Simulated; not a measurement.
# What other settings do to the phonons of V2NO2 monolayer

Wanted: the effect of changed and faulty phonon settings on V2NO2 monolayer.

Program: an electronic-structure code. Level of theory: DFT PBEsol, scalar-relativistic, plane waves, PAW; PAW set soft_1. Results are calculated unless marked as measured.

Report form: the programs' logs are mostly left out.

## (1) Starting point

The cell holds 5 atoms: 1 N, 2 V and 2 O. Cell: a = 2.871 Å, b = 2.871 Å, c = 32.600 Å, α = 90.0°, β = 90.0°, γ = 120.0°. Vacuum lies along c.

## (2) Zone-centre response

The cell comes from relaxations at this level that are not shown. The zone centre comes first: it holds the modes that light can see, as far as symmetry allows. No field response is asked, since the mesh shows no gap.

The input, input.yaml:

```yaml
crystal:
  lattice:
    - [2.8714334083, 0.0, 0.0]
    - [-1.4357167041, 2.4867342769, 0.0]
    - [0.0, 0.0, 32.6]
  atoms:
    - { symbol: "N", position: [0.0, 0.0, 0.3067484663] }
    - { symbol: V, position: [0.3333333333, 0.6666666667, 0.3417799602] }
    - { symbol: V, position: [0.6666666667, 0.3333333333, 0.2717169724] }
    - { symbol: O, position: [0.6666666667, 0.3333333333, 0.3723333869] }
    - { symbol: O, position: [0.3333333333, 0.6666666667, 0.2411635456] }
  periodic: [true, true, false]
kpoints:
  mp_grid: { grid: [18, 18, 1] }
hamiltonian:
  xc: pbesol
  pseudopotentials: { kind: paw, paw: { folder: soft_1 }, xc_functional: pbe }
scf:
  occupations: { method: methfessel_paxton, width: 0.2 }
output:
  eigenvalues: true
phonons:
  method: dfpt
```

Launch:

```sh
$ dft run input.yaml --threads 8 --pin off --max-ram 16384MiB --backend cpu --events-out ev --progress --plain --runs-dir out
```

Run time: 2.1 min. Hardware: 8 threads of Arm Neoverse V2, shared host; peak memory 2.2 GiB; 15 min of CPU time.

This run has no spin polarisation, although V can carry a moment.

Numbers from this step:

```
gap on the k-mesh                                       : 0 eV
sum-rule residual before enforcement                    : 4.00e-5 eV/Å²
point group                                             : -3m
area per atom                                           : 1.428 Å²
highest optical mode at the zone centre (no LO-TO term) : 656.4 cm⁻¹
lowest optical zone-centre mode                         : 128.1 cm⁻¹
```

Patterns of degenerate modes are one choice out of their space. The modes at Γ (shares of kinetic energy by element, %):

```csv
mode,frequency (cm⁻¹),symmetry,N %,V %,O %
1,0.0,acoustic,9,69,22
2,0.0,acoustic,9,69,22
3,0.0,acoustic,9,69,22
4,128.1,Eg,0,87,13
5,128.1,Eg,0,87,13
6,267.7,A1g,0,83,17
7,348.2,Eu,0,24,76
8,348.2,Eu,0,24,76
9,393.2,Eg,0,13,87
10,393.2,Eg,0,13,87
11,551.9,A1g,0,17,83
12,586.0,A2u,1,21,78
13,603.5,Eu,91,8,2
14,603.5,Eu,91,8,2
15,656.4,A2u,90,10,0
```

Displacements in mode 4 (128.1 cm⁻¹), the largest set to 1:
```
N1   0.00  0.00  0.00
V2   1.00 -0.01  0.00
V3  -1.00  0.01  0.00
O4   0.69 -0.01  0.00
O5  -0.69  0.01  0.00
```

Displacements in mode 9 (393.2 cm⁻¹), the largest set to 1:
```
N1   0.00  0.00  0.00
V2   0.22 -0.01  0.00
V3  -0.22  0.01  0.00
O4  -1.00  0.04  0.00
O5   1.00 -0.04  0.00
```

Before it was imposed, the acoustic sum rule was missed by 4.0e-5 eV/Å². Small misses are needed for a sound result but don't prove that mesh and cutoff are converged. The lowest optical mode is real, 128 cm⁻¹.

## (3) Phonons on a q mesh

Stability and thermal properties need the whole zone. Linear response on a 4×4×1 q mesh gives force constants as far as a supercell of that size would.

Edit input.yaml of step 2 so:

```diff
@@ -13,3 +13,3 @@
 kpoints:
-  mp_grid: { grid: [18, 18, 1] }
+  mp_grid: { grid: [20, 20, 1] }
 hamiltonian:
@@ -23 +23,10 @@
   method: dfpt
+  qmesh: [4, 4, 1]
+  temperatures: { t_max: 1000, t_step: 50 }
+  qpath:
+    path:
+      - [0.0, 0.0, 0.0]
+      - [0.5, 0.0, 0.0]
+      - [0.33333333, 0.33333333, 0.0]
+      - [0.0, 0.0, 0.0]
+    npoints: 10
```

It took 16 min on 8 threads; peak memory 5.2 GiB; 2 h of CPU time.

Numbers from this step:

| Quantity | Value |
| --- | --- |
| sum-rule residual before enforcement | 3.20e-5 eV/Å² |
| lowest frequency on the path | -203.4 cm⁻¹ |
| highest frequency on the path or at a solved wavevector | 657.4 cm⁻¹ |
| lowest optical zone-centre mode | 129.4 cm⁻¹ |
| lowest mode on the q mesh (acoustic modes at Γ apart) | -204.8 cm⁻¹ |

Frequencies (cm⁻¹) solved at each irreducible wavevector; negative means imaginary. Frequencies by wavevector, by row:

```csv
q in reciprocal lattice units,star,mode 1,mode 2,mode 3,mode 4,mode 13,mode 14,mode 15
0 0 0,1,0,0,0,129.4,603.8,603.8,656.4
0 0.25 0,6,38.9,58,125.1,128.2,588.9,599.5,643.3
0 -0.5 0,3,-203.4,-178.6,-108.4,-103.1,590.9,620.9,657.4
0.25 0.25 0,6,-204.8,-156,-87.2,114.3,599.8,619.8,626.4
```

Symmetry leaves 4 wavevectors to solve. The lowest mode among them, the acoustic zeros apart, lies at q = (0.25, 0.25, 0) and is imaginary, 204.8i cm⁻¹, so the energy falls along it.

## (4) Test: fixed occupations

The change under test: fixed occupations. Fixed occupations suit insulators. Against the base run the input also has a 2×2×1 q mesh, a 18×18×1 k mesh and a cap on SCF iterations.

This step: DFT PBEsol, scalar-relativistic, plane waves, PAW.

Edit input.yaml of step 3 so:

```diff
@@ -13,3 +13,3 @@
 kpoints:
-  mp_grid: { grid: [20, 20, 1] }
+  mp_grid: { grid: [18, 18, 1] }
 hamiltonian:
@@ -18,3 +18,4 @@
 scf:
-  occupations: { method: methfessel_paxton, width: 0.2 }
+  occupations: { method: fixed }
+  max_iter: 70
 output:
@@ -23,3 +24,3 @@
   method: dfpt
-  qmesh: [4, 4, 1]
+  qmesh: [2, 2, 1]
   temperatures: { t_max: 1000, t_step: 50 }
```

It took 0.08 s on 8 threads; peak memory 0.069 GiB.

The program refused the input before any cycle.

The program's message: “Error: inconsistent input (scf.occupations.method, magnetization): a σ = 0 step fill (method: fixed, or a smearing width below the step floor) cannot realise an odd electron count (43) without a locke …”

The fault put into the input: fixed occupations on a metal.

## (5) Test: symmetry off

The change under test: symmetry off. The result should not change, only the cost. Against the base run the input also has no q mesh and a 18×18×1 k mesh.

This step: DFT PBEsol, scalar-relativistic, plane waves, PAW; PAW set soft_1.

input.yaml, the sections that differ from step 4:

```yaml
crystal:
  lattice:
    - [2.8714334083, 0.0, 0.0]
    - [-1.4357167041, 2.4867342769, 0.0]
    - [0.0, 0.0, 32.6]
  atoms:
    - { symbol: "N", position: [0.0, 0.0, 0.3067484663] }
    - { symbol: V, position: [0.3333333333, 0.6666666667, 0.3417799602] }
    - { symbol: V, position: [0.6666666667, 0.3333333333, 0.2717169724] }
    - { symbol: O, position: [0.6666666667, 0.3333333333, 0.3723333869] }
    - { symbol: O, position: [0.3333333333, 0.6666666667, 0.2411635456] }
  symmetry: { detect: false }
  periodic: [true, true, false]
scf:
  occupations: { method: methfessel_paxton, width: 0.2 }
phonons:
  method: dfpt
# kpoints, hamiltonian, output: as in step 4
```

Elapsed: 4.2 min, on 8 threads; peak memory 3.5 GiB.

The run was cut off at the time limit after its SCF cycle had converged; no result of it is taken.

The program's message: “Warning: R”

## (6) Test: Methfessel-Paxton smearing 0.05 eV

The change under test: Methfessel-Paxton smearing 0.05 eV. Smearing changes how the states near the Fermi level or the gap screen a displacement. Against the base run the input also has a 2×2×1 q mesh and a 18×18×1 k mesh.

Edit input.yaml of step 5 so:

```diff
@@ -11,3 +11,2 @@
     - { symbol: O, position: [0.3333333333, 0.6666666667, 0.2411635456] }
-  symmetry: { detect: false }
   periodic: [true, true, false]
@@ -19,3 +18,3 @@
 scf:
-  occupations: { method: methfessel_paxton, width: 0.2 }
+  occupations: { method: methfessel_paxton, width: 0.05 }
 output:
@@ -24 +23,10 @@
   method: dfpt
+  qmesh: [2, 2, 1]
+  temperatures: { t_max: 1000, t_step: 50 }
+  qpath:
+    path:
+      - [0.0, 0.0, 0.0]
+      - [0.5, 0.0, 0.0]
+      - [0.33333333, 0.33333333, 0.0]
+      - [0.0, 0.0, 0.0]
+    npoints: 10
```

The job ended after 3.3 min (8 threads; peak memory 1.9 GiB; 25 min of CPU time).

Numbers from this step:

| Quantity | Value |
| --- | --- |
| sum-rule residual before enforcement | 3.50e-5 eV/Å² |
| lowest frequency on the path | -265.7 cm⁻¹ |
| highest frequency on the path or at a solved wavevector | 660.4 cm⁻¹ |
| highest optical mode at the zone centre (no LO-TO term) | 655.5 cm⁻¹ |
| lowest optical zone-centre mode | 60.78 cm⁻¹ |
| lowest mode on the q mesh (acoustic modes at Γ apart) | -263.1 cm⁻¹ |

Frequencies (cm⁻¹) solved at each irreducible wavevector; negative means imaginary. Frequencies by wavevector, by row:

| q in reciprocal lattice units | star | mode 1 | mode 2 | mode 3 | mode 4 | mode 13 | mode 14 | mode 15 |
| --- | --- | --- | --- | --- | --- | --- | --- | --- |
| 0 0 0 | 1 | 0 | 0 | 0 | 60.8 | 602.1 | 602.1 | 655.5 |
| 0 -0.5 0 | 3 | -263.1 | -165.6 | -85.5 | -80.7 | 583.2 | 629.3 | 660.4 |

Patterns of degenerate modes are one choice out of their space. The modes at Γ (shares of kinetic energy by element, %):

```
mode  frequency (cm⁻¹)  symmetry  N %  V %  O %
   1               0.0  acoustic    9   69   22
   2               0.0  acoustic    9   69   22
   3               0.0  acoustic    9   69   22
   4              60.8        Eg    0   93    7
   5              60.8        Eg    0   93    7
   6             276.5       A1g    0   82   18
   7             346.9        Eu    0   24   76
   8             346.9        Eu    0   24   76
   9             358.0        Eg    0    7   93
  10             358.0        Eg    0    7   93
  11             527.9       A1g    0   18   82
  12             582.3       A2u    2   20   78
  13             602.1        Eu   91    7    2
  14             602.1        Eu   91    7    2
  15             655.5       A2u   88   12    0
```

Displacements in mode 5 (60.8 cm⁻¹), the largest set to 1:
```
N1   0.00  0.00  0.00
V2   1.00 -0.16  0.00
V3  -1.00  0.16  0.00
O4   0.48 -0.08  0.00
O5  -0.48  0.08  0.00
```

Displacements in mode 10 (358.0 cm⁻¹), the largest set to 1:
```
N1   0.00  0.00  0.00
V2   0.15 -0.04  0.00
V3  -0.15  0.04  0.00
O4  -1.00  0.29  0.00
O5   1.00 -0.29  0.00
```

With Methfessel-Paxton smearing 0.05 eV the modes at Γ move by up to 67.3 cm⁻¹.

## (7) Results

```
highest optical mode at the zone centre (no LO-TO term), base                               : 656 cm⁻¹
lowest optical zone-centre mode, base                                                       : 129 cm⁻¹
highest optical mode at the zone centre (no LO-TO term), Methfessel-Paxton smearing 0.05 eV : 656 cm⁻¹
lowest optical zone-centre mode, Methfessel-Paxton smearing 0.05 eV                         : 60.8 cm⁻¹
```

In words: With fixed occupations the run was refused at the start: fixed occupations on a metal. With symmetry off the run was stopped at its time limit after 254 s, which says nothing on the setting. With Methfessel-Paxton smearing 0.05 eV the modes at Γ move by up to 67.3 cm⁻¹. The base run itself has imaginary modes: it ran to its end, but the structure is not a minimum. With no gap, or one that is small against the smearing, the frequencies hang on the k mesh and the smearing, most of all near Kohn anomalies. The phonon runs are without spin polarisation, although the cell has an odd electron count. In a sheet or slab the interpolated bending branch near Γ is rough, since the rotational sum rule isn't imposed. The PAW files were made for PBE and serve the other functionals too. A phonon run warned that its eigensolver left some bands unconverged in a pass. The starting cell was built on a prototype and not taken from a measurement. These are harmonic frequencies at zero temperature: anharmonic shifts, linewidths and thermal expansion are left out.

[Logs are printed without paths, hosts, clocks, repeated set-up lines and the standing remarks that a program may print on its own settings, such as how far it seeks lower states.]

[Hosts, paths, dates, database ids (printed as entryN), source tags and the programs' standing remarks are cut or masked in the printed files.]
